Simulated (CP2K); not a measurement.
Two runs for the O K edge of furfural. Run A: CP2K XAS_TDP, all-electron GAPW, PBEh(45%), aug-cc-pVDZ, TDA, no relativity. Run B has a fault in its input.

First lines with a strength over 0.0015. A:

```
              atom  energy (eV)  states  strength, one atom
  O1 (bonded to C)       526.04       1              0.0414
                         532.04       1              0.0019
                         534.02       1              0.0074
                         534.15       1              0.0039
                         534.54       1              0.0024
O7 (bonded to 2 C)       530.07       1              0.0246
                         533.52       1              0.0031
                         534.42       1              0.0080
                         534.52       1              0.0174
                         534.95       1              0.0113
```

B:

```
              atom  energy (eV)  states  strength, one atom
  O1 (bonded to C)       531.95       1              0.0138
                         534.14       1              0.0025
                         535.46       1              0.0020
                         536.49       1              0.0028
                         539.45       1              0.0038
O7 (bonded to 2 C)       534.45       1              0.0069
                         536.81       2              0.0056
                         539.09       1              0.0016
                         540.67       1              0.0023
                         541.82       1              0.0034
```

What went wrong in run B?

Exact exchange is left out of the kernel though the ground state has it (exact exchange in the kernel to 0). Against PBEh(45%) in aug-cc-pVDZ, the leading lines move by +5.91 eV (O1, to 531.95) and +4.38 eV (O7, to 534.45); the strength of O1's goes from 0.0414 to 0.0138, so the two may not be the same state. The next line of O1 over the strength cut lies 2.19 eV higher, against 6.00. Another fault could leave a like mark.

What the underlying runs cost (CP2K, PBEh(45%), all-electron, C5H4O2, 11 atoms, basis aug-cc-pVDZ), all on 4 threads of Arm Neoverse V1, shared host:

| run | wall time |
| --- | --- |
| core-level spectrum | 68 s |
| core-level spectrum (altered settings) | 18 s |

[Banner, clock and machine lines of the logs are left out without a mark of their own.]

[Logs are printed without paths, hosts, clocks, repeated set-up lines and the standing remarks that a program may print on its own settings, such as how far it seeks lower states.]

[Hosts, paths, dates, database ids (printed as entryN), source tags and the programs' standing remarks are cut or masked in the printed files.]
